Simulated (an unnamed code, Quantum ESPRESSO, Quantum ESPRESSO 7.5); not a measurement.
## 1T-SiS2, 1 layer in an electric field

How does 1T-SiS2, 1 layer respond to a gate-like field without added charge?

Main program and level: Quantum ESPRESSO 7.5; plane-wave DFT, PBEsol, GBRV ultrasoft pseudopotentials (geometry and cross-check by the unnamed code with PAW datasets; geometry under PBE).

## Step 1: The starting structure

The cell holds 3 atoms: 2 S and 1 Si. Cell: a = 3.300 Å, b = 3.300 Å, c = 18.789 Å, α = 90.0°, β = 90.0°, γ = 120.0°. It derives from SiS2. Vacuum lies along c.

This sheet is a model structure: its symmetry is held, and its stability is not tested here.

## Step 2: Geometry from the unnamed code

The geometry comes first, from a plane-wave PAW code, so that the later runs on this slab share one structure.

Contents of input.yaml:

```yaml
crystal:
  lattice:
    - [3.3, 0.0, 0.0]
    - [-1.65, 2.8578838325, 0.0]
    - [0.0, 0.0, 18.788854382]
  atoms:
    - { symbol: S, position: [0.6666666667, 0.3333333333, 0.4523958634] }
    - { symbol: Si, position: [0.0, 0.0, 0.5] }
    - { symbol: S, position: [0.3333333333, 0.6666666667, 0.5476041366] }
kpoints:
  mp_grid: { grid: [12, 12, 1] }
hamiltonian:
  xc: pbe
scf:
  occupations: { method: fermi_dirac, width: 0.05 }
  convergence: { dr2_threshold: 1.0e-08 }
efield:
  axis: 3
  dipole_correction: true
  ramp_position: 0.97
  ramp_width: 0.04
relax:
  f_tol: 0.01
  cell: { fix: [c, alpha, beta] }
output:
  write_potential: true
  write_density: true
  volumetric_format: npy
```

The run is started by

```sh
$ dft run input.yaml --threads 2 --pin off --max-ram 4096MiB --backend cpu --events-out ev --progress --plain --runs-dir out
```

Numbers of over 12 decimals in the logs are rounded to 6 here.

Output:

```text
Warning: relax.cell: scf.convergence.dr2_threshold = 1e-8 eV is looser than the 3e-10 eV advised for a relaxation that steers and ends on the stress (1e-10 eV for each atom of the cell: 3). What an SCF threshold leaves in a stress goes as its square root, and in the free energy as the threshold itself, and one threshold admits the most on a small cell: [figures from the program's tests cut] Set scf.convergence.dr2_threshold to 3e-10 eV or tighter. The threshold is an SCF's pass mark: one that does not reach it within its budget of iterations ends unconverged, or closes short of it on a stop that the run arms, and scf.convergence.dr2_threshold's page says what that costs each kind of run
Engine: dft, x86_64-unknown-linux-gnu
Pseudopotentials: kind: paw
Pseudopotential: S, paw, valence charge 6, recommended cutoff 420 eV (normal), S.paw
Pseudopotential: Si, paw, valence charge 4, recommended cutoff 420 eV (normal), Si.paw
Functional definition: PBE
  parameter kappa = 0.804
  parameter beta = 0.066725
  exchange = pbe_x(kappa = kappa, mu = beta*pi^2/3)
  correlation = pbe_c(beta = beta)
Crystal: 3 atoms, lattice volume = 177.198 Å³
Basis set: ecut = 420 eV, 3519 PW (Γ), exchange–correlation on 48×48×256 points (8 copies of the dense FFT grid, shifted against one another)
Bands: 12, of which v1, the nominal top of the filled ones, is band 8 counted from 1 (7 counted from 0)
Symmetry: 6 space group operations
k-points: 19 of 144 (time reversal used)
Non-local potential: S, projectors of the file, l = 0: 2, l = 1: 2, l = 2: 2
Non-local potential: Si, projectors of the file, l = 0: 2, l = 1: 2, l = 2: 2
PAW form: soft (Blöchl's): semilocal exchange-correlation on the pseudo side does not see the compensation charge
PAW one-centre angular grid: S, 110 points (default); XC on 64 Gauss nodes
PAW one-centre angular grid: Si, 110 points (default); XC on 64 Gauss nodes
Initial density: superposition of atomic densities (neutral atoms: chi_scale 0, normalization atom), corrected by the library's trained network
Initial wavefunctions: pseudopotential atomic-orbital guess
Functional: x = pbe(κ = 0.804, μ = 0.219515), c = pbe(β = 0.066725)
SCF iter   1: F=—  HF=-2438.689966 eV  |F-HF|=—  |Δ(HF+E_count)|=         —  Δρ=2.82e-3  dr2=8.80e-3  ethr=1.77e-3  p=0.000 e·Å  D=1.79e-4 V/Å  ΔV_dip=-0.00 eV  dr2_dipole=1.18e-7  V_vac-E_F(+/−)=4.77/4.77 eV  ⟨swp⟩=9.5  Hψ=2264  notcnv=0
efield: sawtooth ramp at fractional position 0.9700 (set: `efield.ramp_position`, or a place that a band, a saddle search or an elastic batch's reference lends), width 0.0400; the density the first Hamiltonian is built on has a dipole p = 0.000 e·Å; the dipole correction subtracts the counter field D = 1.79e-4 V/Å, which shifts the + side's vacuum level by -0.00 eV against the − side's; the planar-averaged density in the ramp window peaks in size at 2.3e-5 e/Å³
preconditioner: auto → none  [insulator: Δε(μ)=1.672 eV  Ē_g=11.965 eV  σ=0.050 eV  W_gap=1.00  n_scr=10 (ndim 8)  ℏωp=11.2 eV  f_vac=0.693  D(μ)=0.00/eV (n_scr^D=0)  ε∞_Penn≈1.9]
SCF iter   2: F=—  HF=-2438.686881 eV  |F-HF|=—  |Δ(HF+E_count)|=   3.08e-3  Δρ=1.18e-3  dr2=1.40e-3  ethr=5.50e-5  p=-0.000 e·Å  D=-6.72e-5 V/Å  ΔV_dip=0.00 eV  dr2_dipole=2.81e-7  V_vac-E_F(+/−)=4.75/4.75 eV  ⟨swp⟩=3.3  Hψ=617  notcnv=0
SCF iter   3: F=—  HF=-2438.687794 eV  |F-HF|=—  |Δ(HF+E_count)|=   9.12e-4  Δρ=4.11e-4  dr2=6.04e-4  ethr=8.76e-6  p=0.001 e·Å  D=5.51e-4 V/Å  ΔV_dip=-0.01 eV  dr2_dipole=5.60e-6  V_vac-E_F(+/−)=4.79/4.80 eV  ⟨swp⟩=2.9  Hψ=475  notcnv=0
SCF iter   4: F=—  HF=-2438.687829 eV  |F-HF|=—  |Δ(HF+E_count)|=   3.53e-5  Δρ=1.16e-4  dr2=6.53e-5  ethr=3.77e-6  p=-0.001 e·Å  D=-7.60e-4 V/Å  ΔV_dip=0.01 eV  dr2_dipole=1.16e-5  V_vac-E_F(+/−)=4.78/4.76 eV  ⟨swp⟩=2.1  Hψ=363  notcnv=0
SCF iter   5: F=—  HF=-2438.687871 eV  |F-HF|=—  |Δ(HF+E_count)|=   4.16e-5  Δρ=8.16e-5  dr2=5.96e-5  ethr=4.08e-7  p=0.001 e·Å  D=8.09e-4 V/Å  ΔV_dip=-0.02 eV  dr2_dipole=1.27e-5  V_vac-E_F(+/−)=4.76/4.78 eV  ⟨swp⟩=3.2  Hψ=436  notcnv=0
SCF iter   6: F=—  HF=-2438.687867 eV  |F-HF|=—  |Δ(HF+E_count)|=   3.12e-6  Δρ=4.04e-5  dr2=1.35e-5  ethr=3.72e-7  p=0.000 e·Å  D=3.52e-4 V/Å  ΔV_dip=-0.01 eV  dr2_dipole=2.83e-6  V_vac-E_F(+/−)=4.77/4.77 eV  ⟨swp⟩=1.4  Hψ=244  notcnv=0
SCF iter   7: F=—  HF=-2438.687872 eV  |F-HF|=—  |Δ(HF+E_count)|=   4.71e-6  Δρ=8.25e-6  dr2=2.81e-7  ethr=8.41e-8  p=0.000 e·Å  D=5.25e-5 V/Å  ΔV_dip=-0.00 eV  dr2_dipole=4.28e-8  V_vac-E_F(+/−)=4.77/4.77 eV  ⟨swp⟩=2.1  Hψ=274  notcnv=0
SCF iter   8: F=—  HF=-2438.687877 eV  |F-HF|=—  |Δ(HF+E_count)|=   4.76e-6  Δρ=2.03e-6  dr2=1.89e-8  ethr=1.76e-9  p=0.000 e·Å  D=1.68e-5 V/Å  ΔV_dip=-0.00 eV  dr2_dipole=3.33e-9  V_vac-E_F(+/−)=4.77/4.77 eV  ⟨swp⟩=2.6  Hψ=441  notcnv=0
SCF iter   9: F=-2438.687877 eV  HF=-2438.687877 eV  |F-HF|=7.98e-10  |Δ(HF+E_count)|=   4.82e-9  Δρ=6.14e-7  dr2=1.05e-9  ethr=6.25e-11  p=-0.000 e·Å  D=-7.15e-7 V/Å  ΔV_dip=0.00 eV  dr2_dipole=7.53e-12  V_vac-E_F(+/−)=4.77/4.77 eV  ⟨swp⟩=10.9  Hψ=1704  notcnv=0
SCF 1 converged in 9 iterations: F = -2438.687877 eV  dr2 = 1.05e-9
  greatest PAW one-centre occupation: 0.873 electrons in one spin orbital (limit 2), on the S atom at site 0 (counted from 0), in its partial waves of l = 0
relax step   1: F+E_penalty+E_count = -2438.68787695 eV  Δ(F+E_penalty+E_count) = +0.000e0 eV  max|allowed force component| = 6.436e0 eV/Å  Δτ_max = 0.0000 Å  P = +11.723 GPa  Ω = 177.198 Å³  fix = [c, alpha, beta]  reactions: c +10.411 GPa  (9 SCF iters, accepted)
Crystal: 3 atoms, lattice volume = 181.533 Å³
Basis set: ecut = 420 eV, 3567 PW (Γ), exchange–correlation on 48×48×256 points (8 copies of the dense FFT grid, shifted against one another)
Initial density: handed on by an earlier stage of this run
Initial wavefunctions: those handed on with the density
iter 1 solved again at ethr=2.75e-3 eV; its pass at ethr=3.10e-3 eV (dr2=4.41e-1 eV) is discarded
SCF iter   1: F=—  HF=-2440.931677 eV  |F-HF|=—  |Δ(HF+E_count)|=         —  Δρ=1.09e-2  dr2=4.21e-1  ethr=2.75e-3  p=-0.000 e·Å  D=-8.27e-7 V/Å  ΔV_dip=0.00 eV  dr2_dipole=2.68e-12  V_vac-E_F(+/−)=5.24/5.24 eV  ⟨swp⟩=1.0  Hψ=2271  notcnv=0
[...]
SCF iter   6: F=—  HF=-2441.579218 eV  |F-HF|=—  |Δ(HF+E_count)|=   2.04e-5  Δρ=3.78e-5  dr2=1.61e-6  ethr=8.69e-7  p=-0.000 e·Å  D=-3.32e-5 V/Å  ΔV_dip=0.00 eV  dr2_dipole=2.70e-8  V_vac-E_F(+/−)=5.84/5.84 eV  ⟨swp⟩=2.4  Hψ=329  notcnv=0
SCF iter   7: F=—  HF=-2441.579205 eV  |F-HF|=—  |Δ(HF+E_count)|=   1.26e-5  Δρ=1.35e-5  dr2=1.27e-7  ethr=1.01e-8  p=-0.000 e·Å  D=-5.40e-6 V/Å  ΔV_dip=0.00 eV  dr2_dipole=4.97e-10  V_vac-E_F(+/−)=5.84/5.84 eV  ⟨swp⟩=2.7  Hψ=441  notcnv=0
SCF iter   8: F=—  HF=-2441.579205 eV  |F-HF|=—  |Δ(HF+E_count)|=   6.00e-8  Δρ=4.95e-6  dr2=1.76e-8  ethr=7.94e-10  p=-0.000 e·Å  D=-3.14e-6 V/Å  ΔV_dip=0.00 eV  dr2_dipole=1.29e-10  V_vac-E_F(+/−)=5.84/5.84 eV  ⟨swp⟩=1.8  Hψ=317  notcnv=0
SCF iter   9: F=-2441.579205 eV  HF=-2441.579205 eV  |F-HF|=3.73e-11  |Δ(HF+E_count)|=   8.62e-9  Δρ=3.09e-7  dr2=8.65e-11  ethr=6.25e-11  p=-0.000 e·Å  D=-1.01e-6 V/Å  ΔV_dip=0.00 eV  dr2_dipole=2.30e-12  V_vac-E_F(+/−)=5.84/5.84 eV  ⟨swp⟩=9.0  Hψ=1507  notcnv=0
SCF 3 converged in 9 iterations: F = -2441.579205 eV  dr2 = 8.65e-11
  greatest PAW one-centre occupation: 0.867 electrons in one spin orbital (limit 2), on the S atom at site 2 (counted from 0), in its partial waves of l = 0
relax step   3: F+E_penalty+E_count = -2441.57920497 eV  Δ(F+E_penalty+E_count) = -7.544e-1 eV  max|allowed force component| = 5.378e-1 eV/Å  Δτ_max = 0.1979 Å  P = +0.623 GPa  Ω = 177.696 Å³  energy of the carried Pulay correction = -1.666e-5 eV  fix = [c, alpha, beta]  reactions: c +1.251 GPa  (9 SCF iters, accepted)
[...]
relax step   4: F+E_penalty+E_count = -2441.57662278 eV  Δ(F+E_penalty+E_count) = +2.582e-3 eV  max|allowed force component| = 5.526e-1 eV/Å  Δτ_max = 0.0734 Å  P = -0.493 GPa  Ω = 175.962 Å³  energy of the carried Pulay correction = +4.158e-5 eV  fix = [c, alpha, beta]  (8 SCF iters, rejected (line search))
[...]
relax step   5: F+E_penalty+E_count = -2441.59756847 eV  Δ(F+E_penalty+E_count) = -1.836e-2 eV  max|allowed force component| = 6.172e-4 eV/Å  Δτ_max = 0.0352 Å  P = +0.011 GPa  Ω = 177.196 Å³  energy of the carried Pulay correction = +8.094e-8 eV  fix = [c, alpha, beta]  reactions: c +0.000 GPa  (8 SCF iters, accepted)
Initial wavefunctions: pseudopotential atomic-orbital guess (no wavefunctions were taken with the density)
iter 1 solved again at ethr=7.75e-7 eV; its pass at ethr=3.10e-3 eV (dr2=1.24e-4 eV) is discarded
SCF iter   1: F=—  HF=-2441.597525 eV  |F-HF|=—  |Δ(HF+E_count)|=         —  Δρ=7.75e-7  dr2=7.83e-10  ethr=7.75e-7  p=-0.000 e·Å  D=-2.24e-6 V/Å  ΔV_dip=0.00 eV  dr2_dipole=1.14e-11  V_vac-E_F(+/−)=5.76/5.76 eV  ⟨swp⟩=3.3  Hψ=2854  notcnv=0
efield: sawtooth ramp at fractional position 0.9700 (set: `efield.ramp_position`, or a place that a band, a saddle search or an elastic batch's reference lends), width 0.0400; the density the first Hamiltonian is built on has a dipole p = -0.000 e·Å; the dipole correction subtracts the counter field D = -2.24e-6 V/Å, which shifts the + side's vacuum level by +0.00 eV against the − side's; the planar-averaged density in the ramp window peaks in size at 6.0e-8 e/Å³
eigensolver tolerance schedule: the retry pair's looser diagonalisation over-reported the residual by 158407.62 of it (diagonalisation noise at an unbounded share of the residual, at the tolerance the schedule requests for it); recorded, not acted on — ethr = c·dr2/N_el stays at c = 1.0e-1
preconditioner: auto → none  [insulator: Δε(μ)=1.407 eV  Ē_g=10.808 eV  σ=0.050 eV  W_gap=1.00  n_scr=10 (ndim 8)  ℏωp=11.2 eV  f_vac=0.650  D(μ)=0.00/eV (n_scr^D=0)  ε∞_Penn≈2.1]
SCF iter   2: F=—  HF=-2441.597568 eV  |F-HF|=—  |Δ(HF+E_count)|=   4.39e-5  Δρ=6.74e-7  dr2=2.35e-9  ethr=4.89e-12  p=0.000 e·Å  D=1.70e-7 V/Å  ΔV_dip=-0.00 eV  dr2_dipole=4.47e-11  V_vac-E_F(+/−)=5.76/5.76 eV  ⟨swp⟩=16.0  Hψ=2384  notcnv=0
SCF iter   3: F=-2441.597568 eV  HF=-2441.597568 eV  |F-HF|=2.00e-10  |Δ(HF+E_count)|=  4.90e-10  Δρ=3.36e-7  dr2=2.93e-10  ethr=4.89e-12  p=-0.000 e·Å  D=-1.97e-6 V/Å  ΔV_dip=0.00 eV  dr2_dipole=3.68e-11  V_vac-E_F(+/−)=5.76/5.76 eV  ⟨swp⟩=6.8  Hψ=1432  notcnv=0
SCF 6 converged in 3 iterations: F = -2441.597568 eV  dr2 = 2.93e-10
relax step   6: F+E_penalty+E_count = -2441.59756847 eV  Δ(F+E_penalty+E_count) = -2.065e-10 eV  max|allowed force component| = 6.232e-4 eV/Å  Δτ_max = 0.0000 Å  P = +0.009 GPa  Ω = 177.196 Å³  fix = [c, alpha, beta]  reactions: c -0.001 GPa  stress off target by 1.42e-2 GPa on what of the cell is left free  SCF on the basis re-selected at this cell (its energy is not comparable with the rows above)  (3 SCF iters)
basis re-selected at this cell: Δ(F+E_penalty+E_count) = -2.065e-10 eV, ΔP = -0.002 GPa vs the last step (what re-selecting the basis moved, of the pressure what is left beyond the Pulay correction that the steps carried, after the strain that the cell walked since its last selection, with what the two solves' SCF thresholds leave and, on support functions, any second-order correction that the steps lacked; it is no  [...]
SCF converged after 3 iterations
Free energy (F): -2441.597568 eV
Harris-Foulkes:  -2441.597568 eV  (|F-HF|=2.00e-10)
Internal energy: -2441.597568 eV  (E = F + TS)
E sigma→0 (E₀):  -2441.597568 eV
Entropy (-TS):   -0.000000 eV (-0.000 meV/atom)
Fermi energy:    -1.890734 eV
Dipole field:    D = 0.000007 V/Å  (p = 0.000007 e·Å, saw-weighted, corrected)
Work function:   Φ+ = 5.7564 eV   Φ− = 5.7565 eV
Levels:          The Fermi level and band energies are counted from a zero that moves with the ramp; work functions are not
--- Per-component energies (eV) ---
  E_band       = -129.287985
  E_kinetic    = 258.511482
  E_local      = -4705.227981  (includes V_loc(G=0)·N_el)
  E_nonlocal   = 80.386963
  E_hartree    = 2236.469870
  E_xc         = -250.759531
  E_vxc        = -223.589452  (∫ρ·V_xc dr)
  E_paw        = -1713.177808  (= ΣΔE_a)
  E_vpaw       = -12.309145  (= ΣTr[D̂ρ^β])
  E_aug_tail   = 0.000008  (compensation charges beyond the density's cutoff)
  E_efield     = 0.000000  (sawtooth field / dipole correction)
  E_vefield    = -0.000020  (∫n·V_field dr)
  E_ewald      = 1652.199428
  E_smearing   = -0.000000  (= −TS)
  E_closure    = 0.000000  (closes the sum)
  Σ components = -2441.597568   (vs F -2441.597568, Δ=0.00e0)
--- Forces (eV/Å), atoms counted from 1 ---
  atom   1  S      0.00000000     0.00000000     0.00059031
  atom   2  Si     0.00000000    -0.00000000     0.00003141
  atom   3  S      0.00000000    -0.00000000    -0.00062401
  max |Σ_I F_I| component: 2.29e-6 eV/Å
--- Stress (GPa, compression-positive) ---
        0.014228       0.000000       0.000000
        0.000000       0.014228      -0.000000
        0.000000      -0.000000      -0.001443
  P = ⅓ Tr σ = 0.0090 GPa (0.090 kbar)
--- Band table (eV; the first three rows and the last of 19) ---
  k-point 0: bands = [... 4 lower, -3.0451, -3.0451, -2.9861, -2.9861, 1.2282, 1.9305, 2.5911, 2.5911]
  k-point 1: bands = [... 4 lower, -3.6478, -3.5820, -3.1905, -2.6680, 1.5160, 2.3003, 2.7265, 2.7933]
  k-point 2: bands = [... 4 lower, -4.2047, -4.1288, -3.5576, -2.6192, 1.0525, 2.8338, 3.3341, 3.6074]
  k-point 18: bands = [... 4 lower, -7.3888, -6.9099, -3.6336, -3.6336, 0.5502, 3.9421, 3.9421, 5.2395]
--- Relaxed structure (5 steps of the walk, 4 accepted, 1 SCFs on fresh bases) ---
  F+E_penalty+E_count = -2441.59756847 eV   max|allowed force component| = 6.232e-4 eV/Å   (the final SCF, on the basis selected at the relaxed cell)
  cell:  # Å, volume = 177.1956 Å³
    - [3.299978, 0.0, 0]
    - [-1.649989, 2.857864, 0]
    - [0, 0, 18.788854382]
  atoms:
    - { symbol: S, position: [0.666667, 0.333333, 0.429541] }
    - { symbol: Si, position: [0, 0, 0.500000] }
    - { symbol: S, position: [0.333333, 0.666667, 0.570459] }
```

The job ended after 13 s (2 threads of AMD EPYC 7R43, shared host; peak memory 0.44 GiB).

Step by step:

```csv
step,energy less that of the first step (eV),largest force component (eV/Å)
1,0.0000,6.4364
2,-2.1369,3.3731
3,-2.8913,0.5378
4,-2.8887,0.5526
5,-2.9097,0.0006
6*,-2.9097,0.0006
```

Relaxation steps marked * repeat the geometry before them on a plane-wave basis chosen anew for their cell, so energy and pressure can jump there. Relaxation step 4 was tried and not accepted.

Forces are held to the 6 operations that the run works with; a distortion that breaks them can't arise in this run.

The atoms that moved most (Å):

```
atom     dx     dy      dz  length
  S3  0.000  0.000   0.429   0.429
  S1  0.000  0.000  -0.429   0.429
```

The relaxed structure:

```cif
data_structure
_symmetry_space_group_name_H-M 'P 1'
_symmetry_Int_Tables_number 1
_cell_length_a 3.3000
_cell_length_b 3.3000
_cell_length_c 18.7889
_cell_angle_alpha 90.000
_cell_angle_beta 90.000
_cell_angle_gamma 120.000
_cell_volume 177.20
loop_
_atom_site_label
_atom_site_type_symbol
_atom_site_fract_x
_atom_site_fract_y
_atom_site_fract_z
_atom_site_occupancy
S1 S 0.66667 0.33333 0.42954 1
Si2 Si 0.00000 0.00000 0.50000 1
S3 S 0.33333 0.66667 0.57046 1
```

Read from the output:

- free energy: -2441.5976 eV
- Fermi energy: -1.891 eV
- gap by band count: 1.407 eV
- symmetry operations: 6
- dipole along the normal: 6.55e-6 e·Å
- vacuum level at the upper face over a Fermi level inside the gap: 5.756 eV
- vacuum level at the lower face over a Fermi level inside the gap: 5.757 eV

(Continued in part 2 of 6.)

[Logs are printed without paths, hosts, clocks, repeated set-up lines and the standing remarks that a program may print on its own settings, such as how far it seeks lower states.]

[Hosts, paths, dates, database ids (printed as entryN), source tags and the programs' standing remarks are cut or masked in the printed files.]

[Maps of the electrostatic potential energy from the unnamed code leave out the sawtooth potential of an applied field or a dipole correction, so their vacuum need not be flat; planar profiles and work functions include it.]
